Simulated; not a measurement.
# Collinear magnetic orders of 1 ML Fe on Pt(111), fcc site, 1 substrate layers

A self-consistent run ends on one state, which hangs on the start. Several orders of 1 ML Fe on Pt(111), fcc site, 1 substrate layers are therefore started and their energies compared.

Program: an electronic-structure code. Level of theory: PBEsol; plane-wave spin-polarised DFT, collinear, PAW, self-consistent single point; PAW set soft_1. Results are calculated unless marked as measured.

## 1. The starting structure

The cell holds 2 atoms: 1 Pt and 1 Fe. Its edges and angles: a = 2.773 Å, b = 2.773 Å, c = 16.107 Å, α = 90.0°, β = 90.0°, γ = 120.0°. pseudomorphic film on the measured substrate lattice, hard-sphere layer spacings, unrelaxed, 14 A of vacuum. Vacuum lies along c.

## 2. Start 1: ferro +

The first start has every moment pointing the same way.

File input.yaml:

```yaml
crystal:
  lattice:
    - [2.773131, 0.0, 0.0]
    - [-1.386566, 2.401602, 0.0]
    - [0.0, 0.0, 16.107342]
  atoms:
    - { symbol: Pt, position: [0.0, 0.0, 0.434584] }
    - { symbol: Fe, position: [0.666667, 0.333333, 0.565416], spin: 2.8 }
magnetization:
  spin_polarized: true
kpoints:
  mp_grid: { grid: [18, 18, 1] }
hamiltonian:
  xc: pbesol
  pseudopotentials: { kind: paw, paw: { folder: soft_1 }, xc_functional: pbe }
scf:
  occupations: { method: fermi_dirac, width: 0.05 }
  lower_state_search: "off"
checkpoint:
  write: ground.run
  compress: false
  write_wavefunctions: false
  write_every: 100000
output:
  write_density: true
  write_potential: true
  elf: true
  volumetric_format: npy
```

Started as:

```console
> dft run input.yaml --threads 4 --pin off --max-ram 8192MiB --backend cpu --events-out ev --progress --plain --runs-dir out
```

Numbers of over 12 decimals in the logs are rounded to 6 here.

Log:

```text
Warning: the atoms were moved onto the symmetric positions of the space group found under crystal.symmetry.tolerance 1.0e-5 (fractional; no operation is sought that the atoms, as they stand in a round, miss by more than twice it, and no atom is moved by as much as it), and the run uses the moved positions. Before a round's move an operation carried an atom to 1.39e-6 Å from where it should land, the largest such dist [...]
Engine: dft, aarch64-unknown-linux-gnu
Pseudopotentials: kind: paw
Pseudopotential: Pt, paw, valence charge 18, recommended cutoff 420 eV (normal), soft_1/Pt.paw
Pseudopotential: Fe, paw, valence charge 16, recommended cutoff 420 eV (normal), soft_1/Fe.paw
Functional definition: PBEsol
  exchange = pbesol_x
  correlation = pbesol_c
Crystal: 2 atoms, lattice volume = 107.274 Å³
Basis set: ecut = 420 eV, 2117 PW (Γ)
Bands: 23, of which v1, the nominal top of the filled ones, is band 17 counted from 1 (16 counted from 0)
Symmetry: 6 space group operations
Space group: P3m1 (ITA 156), of the structure as read, at distance tolerance 4.8e-5 Å
Magnetic group: BNS 156.49 (UNI 1279), of the structure as read, at distance tolerance 4.8e-5 Å
k-points: 37 of 324 (time reversal used)
Non-local potential: Pt, projectors of the file, l = 0: 3, l = 1: 2, l = 2: 2, l = 3: 1
Non-local potential: Fe, projectors of the file, l = 0: 3, l = 1: 2, l = 2: 3, l = 3: 1
PAW form: soft (Blöchl's): semilocal exchange-correlation on the pseudo side does not see the compensation charge
PAW frozen core: Pt, regenerated for the run's functional, and the local potential with it (the file was generated under x = pbe(κ = 0.804, μ = 0.219515), c = pbe(β = 0.066725))
PAW frozen core: Fe, regenerated for the run's functional, and the local potential with it (the file was generated under x = pbe(κ = 0.804, μ = 0.219515), c = pbe(β = 0.066725))
PAW one-centre angular grid: Pt, 590 points (default); XC on 64 Gauss nodes
PAW one-centre angular grid: Fe, 590 points (default); XC on 64 Gauss nodes
Initial density: superposition of atomic densities (neutral atoms: chi_scale 0, normalization atom)
Starting moments: Σ|m| = 2.8 μB on 1 of 2 sites
Initial wavefunctions: pseudopotential atomic-orbital guess
Functional: x = pbesol(κ = 0.804, μ = 0.123457), c = pbesol(β = 0.046)
SCF iter   1: F=—  HF=-16835.408163 eV  |F-HF|=—  |Δ(HF+E_count)|=         —  Δρ=1.25e-1 (↑5.03e-2 ↓1.25e-1)  dr2=9.26e1  dr2_m=2.00e0  M=1.731 μB ∫|m|=1.780 μB  β_m=0.30  ethr=3.10e-3  ⟨swp⟩=7.9  Hψ=8922  notcnv=0
preconditioner: auto → LDOS  [metal: Δε(μ)=0.006 eV  Ē_g=6.974 eV  σ=0.050 eV  W_gap=0.03  n_scr=10 (ndim 8)  ℏωp=15.2 eV  f_vac=0.630  D(μ)=4.57/eV (n_scr^D=44)]
spin=Collinear: LDOS preconditioning applied to the charge; magnetization (m = ρ↑ − ρ↓) channel mixes plain (no charge-response kernel on spin).
SCF iter   2: F=—  HF=-16833.942243 eV  |F-HF|=—  |Δ(HF+E_count)|=    1.47e0  Δρ=8.40e-2 (↑4.87e-2 ↓8.40e-2)  dr2=5.50e1  dr2_m=3.39e-1  M=2.110 μB ∫|m|=2.170 μB  β_m=0.30  ethr=3.10e-3  ⟨swp⟩=2.4  Hψ=3327  notcnv=0  defer=38
SCF iter   3: F=—  HF=-16832.496934 eV  |F-HF|=—  |Δ(HF+E_count)|=    1.45e0  Δρ=3.91e-2 (↑3.91e-2 ↓1.69e-2)  dr2=2.49e0  dr2_m=6.67e-1  M=3.027 μB ∫|m|=3.085 μB  β_m=1.00  ethr=3.10e-3  ⟨swp⟩=3.1  Hψ=3331  notcnv=0  defer=36
SCF iter   4: F=—  HF=-16832.378352 eV  |F-HF|=—  |Δ(HF+E_count)|=   1.19e-1  Δρ=1.40e-2 (↑1.40e-2 ↓7.19e-3)  dr2=6.88e-1  dr2_m=7.40e-2  M=3.215 μB ∫|m|=3.321 μB  β_m=1.00  ethr=3.10e-3  ⟨swp⟩=2.4  Hψ=3278  notcnv=0  defer=29
SCF iter   5: F=—  HF=-16832.429383 eV  |F-HF|=—  |Δ(HF+E_count)|=   5.10e-2  Δρ=1.02e-2 (↑8.42e-3 ↓1.02e-2)  dr2=1.63e-1  dr2_m=6.87e-2  M=3.387 μB ∫|m|=3.489 μB  β_m=1.00  ethr=2.02e-3  ⟨swp⟩=2.0  Hψ=2087  notcnv=0  defer=29
SCF iter   6: F=—  HF=-16832.462189 eV  |F-HF|=—  |Δ(HF+E_count)|=   3.28e-2  Δρ=3.82e-3 (↑1.50e-3 ↓3.82e-3)  dr2=8.04e-2  dr2_m=2.97e-3  M=3.436 μB ∫|m|=3.539 μB  β_m=1.00  ethr=4.80e-4  ⟨swp⟩=2.4  Hψ=2476  notcnv=0  defer=33
SCF iter   7: F=—  HF=-16832.522766 eV  |F-HF|=—  |Δ(HF+E_count)|=   6.06e-2  Δρ=1.81e-3 (↑1.07e-3 ↓1.81e-3)  dr2=1.86e-2  dr2_m=4.48e-4  M=3.453 μB ∫|m|=3.562 μB  β_m=0.30  ethr=2.37e-4  ⟨swp⟩=2.0  Hψ=2287  notcnv=0  defer=32
Mixer restart at iter 7: flushing history
spin-set hold released at iteration 7 (site moments contracting): the magnetisation degrees of freedom join the quasi-Newton model from the next iteration; the mixer history was flushed
SCF iter   8: F=—  HF=-16832.564381 eV  |F-HF|=—  |Δ(HF+E_count)|=   4.16e-2  Δρ=2.28e-3 (↑9.44e-4 ↓2.28e-3)  dr2=2.16e-2  dr2_m=1.60e-3  M=3.468 μB ∫|m|=3.580 μB  β_m=0.65  ethr=5.46e-5  ⟨swp⟩=1.8  Hψ=2260  notcnv=0  defer=32
SCF iter   9: F=—  HF=-16832.608461 eV  |F-HF|=—  |Δ(HF+E_count)|=   4.41e-2  Δρ=2.04e-3 (↑5.25e-4 ↓2.04e-3)  dr2=1.42e-2  dr2_m=8.17e-4  M=3.500 μB ∫|m|=3.630 μB  β_m=0.76  ethr=5.46e-5  ⟨swp⟩=2.0  Hψ=3286  notcnv=0  defer=32
SCF iter  10: F=—  HF=-16832.608860 eV  |F-HF|=—  |Δ(HF+E_count)|=   4.00e-4  Δρ=1.57e-3 (↑7.82e-4 ↓1.57e-3)  dr2=3.69e-3  dr2_m=3.43e-4  M=3.484 μB ∫|m|=3.620 μB  β_m=0.59  ethr=4.18e-5  ⟨swp⟩=2.0  Hψ=2479  notcnv=0  defer=32
SCF iter  11: F=—  HF=-16832.608293 eV  |F-HF|=—  |Δ(HF+E_count)|=   5.67e-4  Δρ=3.28e-4 (↑3.28e-4 ↓1.86e-4)  dr2=8.69e-5  dr2_m=4.89e-5  M=3.489 μB ∫|m|=3.625 μB  β_m=0.60  ethr=1.09e-5  ⟨swp⟩=2.4  Hψ=3002  notcnv=0  defer=32
SCF iter  12: F=—  HF=-16832.608331 eV  |F-HF|=—  |Δ(HF+E_count)|=   3.79e-5  Δρ=1.41e-4 (↑1.07e-4 ↓1.41e-4)  dr2=1.23e-5  dr2_m=1.44e-5  M=3.489 μB ∫|m|=3.625 μB  β_m=0.76  ethr=2.56e-7  ⟨swp⟩=2.7  Hψ=2923  notcnv=0  defer=32
SCF iter  13: F=—  HF=-16832.608348 eV  |F-HF|=—  |Δ(HF+E_count)|=   1.73e-5  Δρ=8.12e-5 (↑4.40e-5 ↓8.12e-5)  dr2=3.51e-5  dr2_m=2.29e-6  M=3.488 μB ∫|m|=3.626 μB  β_m=0.71  ethr=3.63e-8  ⟨swp⟩=2.5  Hψ=2834  notcnv=0  defer=32
SCF iter  14: F=—  HF=-16832.608348 eV  |F-HF|=—  |Δ(HF+E_count)|=   1.00e-7  Δρ=2.40e-5 (↑2.16e-5 ↓2.40e-5)  dr2=6.57e-7  dr2_m=4.53e-7  M=3.489 μB ∫|m|=3.627 μB  β_m=0.77  ethr=3.63e-8  ⟨swp⟩=2.0  Hψ=2341  notcnv=0  defer=32
SCF iter  15: F=—  HF=-16832.608349 eV  |F-HF|=—  |Δ(HF+E_count)|=   4.40e-7  Δρ=7.52e-6 (↑4.78e-6 ↓7.52e-6)  dr2=1.87e-7  dr2_m=1.72e-8  M=3.489 μB ∫|m|=3.627 μB  β_m=0.73  ethr=1.93e-9  ⟨swp⟩=2.8  Hψ=2878  notcnv=0  defer=32
SCF iter  16: F=-16832.608349 eV  HF=-16832.608349 eV  |F-HF|=4.46e-9  |Δ(HF+E_count)|=   2.93e-8  Δρ=2.05e-6 (↑1.31e-6 ↓2.05e-6)  dr2=9.82e-9  dr2_m=1.36e-9  M=3.489 μB ∫|m|=3.627 μB  ethr=2.94e-10  ⟨swp⟩=7.1  Hψ=5286  notcnv=0
SCF 1 converged in 16 iterations: F = -16832.608349 eV  dr2 = 9.82e-9
  greatest PAW one-centre occupation: 1.002 electrons in one spin orbital (limit 2), on the Fe atom at site 1 (counted from 0), in its partial waves of l = 1
WARN: The output density's exchange-correlation potential varies sharply where the density is thin. Do not read a vacuum level from v_tot or v_xc, or from such a field of the output density. On a cell that repeats whose density bears no net charge and no dipole along the vacuum's axis use v_es (v_loc + v_h of the components); under efield.dipole_correction with no amplitude use v_es + v_field, which holds any externa [...]
SCF converged after 16 iterations
Magnetization: 3.4887 μB (18.7444 up, 15.2556 down)
Absolute magnetization: 3.6274 μB (∫|ρ↑−ρ↓|, with the PAW one-centre terms)
Spin contamination: 0.0771 ħ² per cell (⟨S²⟩ above its minimum at these occupations)
Per-site moments (μB) at R_I (Å): [(0.335233, 1.091713), (3.097636, 1.091713)]
Free energy (F): -16832.608349 eV
Harris-Foulkes:  -16832.608349 eV  (|F-HF|=4.46e-9)
Internal energy: -16832.588369 eV  (E = F + TS)
E sigma→0 (E₀):  -16832.598359 eV
Entropy (-TS):   -0.019980 eV (-9.990 meV/atom)
Fermi energy:    1.646364 eV
--- Per-component energies (eV) ---
  E_band       = -997.384475
  E_kinetic    = 919.126724
  E_local      = -28175.900325  (includes V_loc(G=0)·N_el)
  E_nonlocal   = 502.718819
  E_hartree    = 13405.277237
  E_xc         = -336.147820
  E_vxc        = -406.244236  (∫ρ·V_xc dr)
  E_paw        = -10698.851236  (= ΣΔE_a)
  E_vpaw       = -647.643898  (= ΣTr[D̂ρ^β])
  E_aug_tail   = 0.000101  (compensation charges beyond the density's cutoff)
  E_ewald      = 7550.721898
  E_core_change = 0.466233  (= ΣΔE_core)
  E_smearing   = -0.019980  (= −TS)
  E_closure    = -0.000000  (closes the sum)
  Σ components = -16832.608349   (vs F -16832.608349, Δ=0.00e0)
--- Band table (eV; the first three rows and the last of 74) ---
  k-point 0 ↑: bands = [... 13 lower, -1.0283, -1.0283, -0.3364, -0.3364, -0.3118, 0.8873, 0.8873, 2.1362, ... 2 higher]
  k-point 1 ↑: bands = [... 13 lower, -1.0990, -1.0019, -0.5109, -0.3385, -0.1031, 0.6607, 0.8797, 2.4744, ... 2 higher]
  k-point 2 ↑: bands = [... 13 lower, -1.2765, -0.9272, -0.6608, -0.3316, -0.0389, 0.5051, 0.8577, 3.1447, ... 2 higher]
  k-point 36 ↓: bands = [... 13 lower, 1.3722, 1.4565, 2.2603, 2.2843, 2.9177, 6.4349, 7.4944, 8.1012, ... 2 higher]
```

It took 10 s on 4 threads of Arm Neoverse V1, shared host; peak memory 0.57 GiB; 38 s of CPU time.

In the SCF lines HF is the Harris–Foulkes energy and dr2 the Hartree energy of the density residual, in eV; the loop may stop once dr2 is under the threshold and the program's other checks hold. Hψ counts applications of the Hamiltonian.

Site moment by atom:

| atom | site moment (μB) |
| --- | --- |
| Pt1 | 0.34 |
| Fe2 | 3.10 |

The run ends ferromagnetic, with moments up to 3.10 μB.

Spin density in the ca plane at fractional y = 0.333, with atoms of Fe within 0.2 Å of it.

Values in e/Å³, 5 rows by 16 columns, each cell a mean:
```
0.0 0.0 0.0 0.0 0.0 0.0 0.0 0.0 0.4 0.9 0.0 0.0 0.0 0.0 0.0 0.0
0.0 0.0 0.0 0.0 0.0 0.0 0.0 0.0 1.4 2.8 0.1 0.0 0.0 0.0 0.0 0.0
0.0 0.0 0.0 0.0 0.0 0.0 0.0 0.0 0.4 0.8 0.0 0.0 0.0 0.0 0.0 0.0
0.0 0.0 0.0 0.0 0.0 0.0 0.0 0.0 0.0 0.0 0.0 0.0 0.0 0.0 0.0 0.0
0.0 0.0 0.0 0.0 0.0 0.0 0.0 0.0 0.0 0.0 0.0 0.0 0.0 0.0 0.0 0.0
```
Columns run along c (16.1 Å), rows up along a (2.8 Å). Atoms in or near the plane, at fractional coordinates: Fe at (0.57, 0.67).

Valence density in the ca plane at fractional y = 0.333, with atoms of Fe within 0.2 Å of it. It is the smooth field of the valence electrons, not physical close to the nuclei.

Ten steps, logarithmic in the rise over the least value, from '0' (0 e/Å³) to '9' (24 e/Å³), each cell a mean:
```
00000000000000000122211355310000000000000000
00000000000000000111112589620000000000000000
00000000000000000111112699730000000000000000
00000000000000000111112588620000000000000000
00000000000000001123211244210000000000000000
00000000000000001234321111100000000000000000
00000000000000001244421111100000000000000000
00000000000000001234321112100000000000000000
```
Columns run along c (16.1 Å), rows up along a (2.8 Å). Atoms in or near the plane, at fractional coordinates: Fe at (0.57, 0.67).

ELF in the ca plane at fractional y = 0.333, with atoms of Fe within 0.2 Å of it. It is the smooth field of the valence electrons, not physical close to the nuclei.

Ten even steps from '0' (0.00) to '9' (0.85), each cell a mean:
```
00000000000000112333332234211100000000000000
00000000000000012333322378521100000000000000
00000000000000012233321499621000000000000000
00000000000000012333332367421100000000000000
00000000000000112333332123211110000000000000
00000000000000122344433212333210000000000000
00000000000000122345433223444210000000000000
00000000000000122344433212233210000000000000
```
Columns run along c (16.1 Å), rows up along a (2.8 Å). Atoms in or near the plane, at fractional coordinates: Fe at (0.57, 0.67).

## 3. Start 2: antiferro q=(0,1/2,0) +−

Wavevectors q are in fractions of the reciprocal vectors of the first cell as typed.

Opposed moments come next; the k mesh has the same density, so that energies compare.

This order needs a doubled cell of 4 atoms.

input.yaml, the sections that differ from step 2:

```yaml
crystal:
  lattice:
    - [2.773131, 0.0, 0.0]
    - [-2.773132, 4.803204, 0.0]
    - [0.0, 0.0, 16.107342]
  atoms:
    - { symbol: Pt, position: [0.0, 0.0, 0.434584] }
    - { symbol: Pt, position: [0.0, 0.5, 0.434584] }
    - { symbol: Fe, position: [0.666667, 0.1666665, 0.565416], spin: 2.8 }
    - { symbol: Fe, position: [0.666667, 0.6666665, 0.565416], spin: -2.8 }
kpoints:
  mp_grid: { grid: [18, 9, 1] }
# magnetization, hamiltonian, scf, checkpoint: as in step 2
# output: removed
```

Log:

```text
[...]
Crystal: 4 atoms, lattice volume = 214.548 Å³
Basis set: ecut = 420 eV, 4225 PW (Γ)
Bands: 45, of which v1, the nominal top of the filled ones, is band 34 counted from 1 (33 counted from 0)
Symmetry: 2 space group operations
[...]
k-points: 50 of 162 (time reversal used)
[...]
Starting moments: Σ|m| = 5.6 μB on 2 of 4 sites
Starting magnetic order: antiferromagnet; a translation exchanges its spin sublattices: spin-degenerate at every k-point
[...]
SCF iter   1: F=—  HF=-33670.694318 eV  |F-HF|=—  |Δ(HF+E_count)|=         —  Δρ=1.07e-1 (↑1.07e-1 ↓1.07e-1)  dr2=2.20e2  dr2_m=5.80e0  M=0.000 μB ∫|m|=2.668 μB  β_m=0.30  ethr=3.10e-3  ⟨swp⟩=8.8  Hψ=10844  notcnv=0  defer=24
[...]
SCF iter  14: F=-33664.871157 eV  HF=-33664.871157 eV  |F-HF|=1.39e-8  |Δ(HF+E_count)|=   3.18e-7  Δρ=4.45e-6 (↑4.45e-6 ↓4.45e-6)  dr2=6.67e-8  dr2_m=2.11e-8  M=0.000 μB ∫|m|=6.809 μB  ethr=1.47e-10  ⟨swp⟩=3.0  Hψ=5103  notcnv=0
SCF 1 converged in 14 iterations: F = -33664.871157 eV  dr2 = 6.67e-8
[...]
SCF converged after 14 iterations
Magnetization: 0.0000 μB (34.0000 up, 34.0000 down)
Absolute magnetization: 6.8170 μB (∫|ρ↑−ρ↓|, with the PAW one-centre terms)
[...]
Per-site moments (μB) at R_I (Å): [(0.068348, 1.091713), (-0.068348, 1.091713), (3.080643, 1.091713), (-3.080643, 1.091713)]
Free energy (F): -33664.871157 eV
[...]
Internal energy: -33664.817328 eV  (E = F + TS)
E sigma→0 (E₀):  -33664.844243 eV
Entropy (-TS):   -0.053829 eV (-13.457 meV/atom)
Fermi energy:    1.698668 eV
[...]
```

Run time: 13 s. Hardware: 4 threads; peak memory 0.85 GiB; 49 s of CPU time.

Site moment by atom:

| atom | site moment (μB) |
| --- | --- |
| Pt1 | 0.07 |
| Pt2 | -0.07 |
| Fe3 | 3.08 |
| Fe4 | -3.08 |

The run ends antiferromagnetic, with moments up to 3.08 μB, 86.4 meV an atom above the first run in free energy.

## 4. The states side by side

Lowest of the starts tried; no proof of the ground state. Ranking, by row:

| typed order | final state | order kept | energy over the lowest (meV an atom) | energy (meV a magnetic atom) | largest moment (μB) | net moment (μB a cell) | atoms |
| --- | --- | --- | --- | --- | --- | --- | --- |
| ferro + | ferromagnetic | yes | 0 | 0 | 3.098 | 3.489 | 2 |
| antiferro q=(0,1/2,0) +- | antiferromagnetic | yes | 86.39 | 172.8 | 3.081 | 0 | 4 |

## 5. Summary of results

- lowest state found: ferromagnetic (typed ferro +)
- largest site moment in that state: 3.10 μB
- net moment a cell in that state: 3.49 μB
- next state: antiferromagnetic, 173 meV a magnetic atom higher

In words: Of the runs that finished, the ferromagnetic state from the start «ferro +» lies lowest, with moments up to 3.10 μB, 173 meV a magnetic atom below the next, an antiferromagnetic state. The moments on Fe change by no more than 1 % between the orders, so they keep their size.

To bear in mind: Only free energies at a smearing of 0.05 eV are compared; with states at the Fermi level the differences shift at zero width. Only 2 distinct collinear end states were compared; further patterns, canted and longer-period orders are not in the ranking. The self-consistent state leaves out spin–orbit coupling, though moments sit on 4d or 5d atoms. The program's own search for lower states was off in the run that this rests on.

[Logs and program files are shortened in this print: banners, set-up blocks, solver, clock and traceback lines can be left out without a mark of their own.]

[Logs are printed without paths, hosts, clocks, repeated set-up lines and the standing remarks that a program may print on its own settings, such as how far it seeks lower states.]

[Hosts, paths, dates, database ids (printed as entryN), source tags and the programs' standing remarks are cut or masked in the printed files.]

[Where a cell is said to come from a database of computed structures, the database is the Materials Project.]
